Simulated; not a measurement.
# SiSe2 (1T monolayer): converging the G0W0 gap, part 2 of 2

Wanted: a G0W0 gap for SiSe2 (1T monolayer) that is converged in bands and cutoff, or an estimate of the limit.

G0W0 on PBE, plane waves, PAW; PAW set soft_1. Known limits of the many-body steps: not at the basis limit; coarse mesh for a sheet; no spin-orbit coupling.

So far. Step 5 (1097 empty bands, screening to 135 eV): Against the run with 6×6×1 mesh, 597 empty bands, screening to 90 eV, PAW set soft_1 files, the gap moves by +0.07 eV.

### Step 6. Changing the k mesh: 3×3×1 mesh, 277 empty bands, screening to 54 eV, PAW set soft_1 files

A second mesh at equal bands and cutoff isolates the sampling error. Bands and cutoff differ from the step before, so it is read against an earlier run that matches them.

input.yaml reads:

```yaml
crystal:
  lattice:
    - [3.5082383166, 0.0, 0.0]
    - [-1.7541191583, 3.0382235047, 0.0]
    - [0.0, 0.0, 28.9]
  atoms:
    - { symbol: Si, position: [0.0, 0.0, 0.5] }
    - { symbol: Se, position: [0.3333333333, 0.6666666667, 0.5496987747] }
    - { symbol: Se, position: [0.6666666667, 0.3333333333, 0.4503012253] }
  periodic: [true, true, false]
kpoints:
  mp_grid: { grid: [3, 3, 1] }
hamiltonian:
  xc: pbe
  pseudopotentials: { kind: paw, paw: { folder: soft_1 } }
scf:
  occupations: { method: fixed }
gw:
  n_empty_bands: 277
  ecut_chi: 54.0
  qp_bands: [v2, c2]
  qp_kpoints: band_edges
  screening: { model: contour_deformation }
```

Command:

```bash
> dft run input.yaml --threads 4 --pin off --max-ram 17510MiB --backend cpu --events-out ev --progress --plain --runs-dir out
```

Numbers of over 12 decimals in the logs are rounded to 6 here.

What it wrote:

```text
[...]
Crystal: 3 atoms, lattice volume = 308.040 Å³
Basis set: ecut = 420 eV, 5971 PW (Γ)
Bands: 22, of which v1, the nominal top of the filled ones, is band 18 counted from 1 (17 counted from 0)
Symmetry: 12 space group operations
[...]
k-points: 3 of 9
[...]
0    19     -3.3274    -9.7133    -3.8583   -14.1460  0.7339    -2.7481    -2.7531  root
     0    20     -2.0638    -8.3002    -4.5060   -13.4078  0.7213    -1.4704    -1.4621  root
     1    17     -6.5891   -16.7970     2.3406   -14.1961  0.7151    -6.8525    -6.8494  root
     1    18     -5.9206   -17.6231     2.2066   -15.2647  0.7160    -6.0732    -6.0723  root
     1    19     -4.3787    -9.2676    -3.5253   -13.2415  0.7346    -3.9232    -3.9301  root
     1    20     -1.0899    -7.1079    -4.2544   -11.7927  0.7437    -0.6508    -0.6596  root
[key lines of the parts left out:]
SCF converged after 8 iterations
Free energy (F): -11574.356617 eV
Fermi energy:    -5.852130 eV
```

Run time: 15 s. Hardware: 4 threads of Arm Neoverse V1, shared host; peak memory 1.2 GiB.

This step gave:

- bands summed: 295
- plane waves in the screening matrix: 275
- G0W0 gap on the mesh: 2.076 eV
- k of the valence top: 0, 0, 0
- k of the conduction bottom: 0, 0.3333, 0
- starting gap on the mesh: 1.473 eV
- least direct G0W0 gap on the computed points: 2.142 eV

Against the run with 6×6×1 mesh, 277 empty bands, screening to 54 eV, PAW set soft_1 files, the gap moves by +0.66 eV, while the start moved by +0.98 eV. A band edge is found at another k point on this mesh.

### Step 7. Changing the k mesh: 9×9×1 mesh, 277 empty bands, screening to 54 eV, PAW set soft_1 files

input.yaml, as its differences from that of step 6:

```diff
@@ -11,3 +11,3 @@
 kpoints:
-  mp_grid: { grid: [3, 3, 1] }
+  mp_grid: { grid: [9, 9, 1] }
 hamiltonian:
```

What it wrote:

```text
[...]
Crystal: 3 atoms, lattice volume = 308.040 Å³
Basis set: ecut = 420 eV, 5971 PW (Γ)
Bands: 22, of which v1, the nominal top of the filled ones, is band 18 counted from 1 (17 counted from 0)
Symmetry: 12 space group operations
[...]
k-points: 12 of 81
[...]
1    20     -1.7997    -7.9810    -3.6727   -12.3821  0.7653    -1.0586    -1.0713  root
[...]
11    17     -6.8709   -16.9099     2.1185   -14.2852  0.7251    -7.3875    -7.3771  root
    11    18     -6.8709   -16.9099     2.1185   -14.2852  0.7251    -7.3875    -7.3771  root
    11    19     -3.6208    -9.7522    -3.1554   -13.6304  0.7484    -2.8807    -2.8980  root
    11    20     -0.1504    -7.4752    -4.0120   -12.1933  0.7472     0.5760     0.5557  root
[key lines of the parts left out:]
SCF converged after 8 iterations
Free energy (F): -11574.982205 eV
Fermi energy:    -5.666957 eV
```

Wall time 3.4 min (4 threads); peak memory 1.6 GiB; 13 min of CPU time.

This step gave:

- bands summed: 295
- plane waves in the screening matrix: 275
- G0W0 gap on the mesh: 1.550 eV
- k of the valence top: 0, 0.1111, 0
- k of the conduction bottom: 0, 0.4444, 0
- starting gap on the mesh: 0.5706 eV
- least direct G0W0 gap on the computed points: 2.182 eV

Against the run with 3×3×1 mesh, 277 empty bands, screening to 54 eV, PAW set soft_1 files, the gap moves by −0.53 eV, while the start moved by −0.90 eV. A band edge is found at another k point on this mesh.

### Step 8. Side by side

Times are wall times on 4 threads of Arm Neoverse V1, shared host, good to a factor of about two.

```
 mesh           files            frequency  bands summed  cutoff (eV)  start (eV)  G0W0 (eV)     time  host memory (GiB)
6×6×1  PAW set soft_1  contour deformation           116           27       0.490      1.304     17 s               0.70
6×6×1  PAW set soft_1  contour deformation           295           54       0.490      1.411     61 s                1.6
6×6×1  PAW set soft_1  contour deformation           615           90       0.490      1.526  4.6 min                3.7
6×6×1  PAW set soft_1  contour deformation          1115          135       0.490      1.594   17 min                8.5
3×3×1  PAW set soft_1  contour deformation           295           54       1.473      2.076     15 s                1.2
9×9×1  PAW set soft_1  contour deformation           295           54       0.571      1.550  3.4 min                1.6
```

The parts of the quasiparticle energy at the two band edges (eV; QP = start + Σx + Σc − Vxc):

```
       run               edge  start      Σx     Σc     Vxc     Z     QP
 116 bands        valence top  -5.66  -17.55   1.95  -15.63  0.75  -5.63
 116 bands  conduction bottom  -5.17   -9.54  -2.58  -12.96  0.76  -4.33
 295 bands        valence top  -5.66  -17.55   1.60  -15.63  0.74  -5.98
 295 bands  conduction bottom  -5.17   -9.54  -2.82  -12.96  0.76  -4.57
 615 bands        valence top  -5.66  -17.55   1.32  -15.63  0.74  -6.26
 615 bands  conduction bottom  -5.17   -9.54  -2.98  -12.96  0.75  -4.73
1115 bands        valence top  -5.66  -17.55   1.15  -15.63  0.74  -6.43
1115 bands  conduction bottom  -5.17   -9.54  -3.09  -12.96  0.75  -4.84
```

### Step 9. What came out

```yaml
116_bands_27_ev: 1.304 eV
295_bands_54_ev: 1.411 eV
615_bands_90_ev: 1.526 eV
1115_bands_135_ev: 1.594 eV
estimated_limit_in_bands_and_cutoff: 1.68 eV
mesh_and_start: 6×6×1, PBE
```

**Reading.** A line in one over the bands through the two highest rungs gives 1.68 eV, +0.08 eV from the top rung; the pair below gives 1.63 eV, so the estimate is still climbing. The rungs stand 0.37 eV (116 bands), 0.27 eV (295 bands), 0.15 eV (615 bands) and 0.08 eV (1115 bands) from it. From 116 to 1115 bands the gap moves by +0.29 eV while the time grows 58-fold. Σc changes by −0.80 eV at the valence top and −0.51 eV at the conduction bottom, so the levels themselves move more than the gap between them. On the 3×3×1 mesh in place of 6×6×1 the gap differs by +0.66 eV, of which +0.98 eV is already in the start. On the 9×9×1 mesh in place of 6×6×1 the gap differs by +0.14 eV, of which +0.08 eV is already in the start. The cheapest rung within 0.1 eV of this estimate is that with 1115 bands (17 min). The mesh in the plane is coarse for a sheet; gap and any exciton binding can still move on denser ones. The many-body steps are scalar-relativistic: spin-orbit coupling is not in them.

[Paths, hosts, dates, memory and timing lines, banners, echoed tables and standing remarks are left out of the program output.]

[Logs are printed without paths, hosts, clocks, repeated set-up lines and the standing remarks that a program may print on its own settings, such as how far it seeks lower states.]

[Runs of the session that timed out or met a known fault of the program may be left out.]

[Cells called generated may have been cut or substituted from an entry of the Crystallography Open Database or the Materials Project.]

[Hosts, paths, dates, database ids (printed as entryN), source tags and the programs' standing remarks are cut or masked in the printed files.]
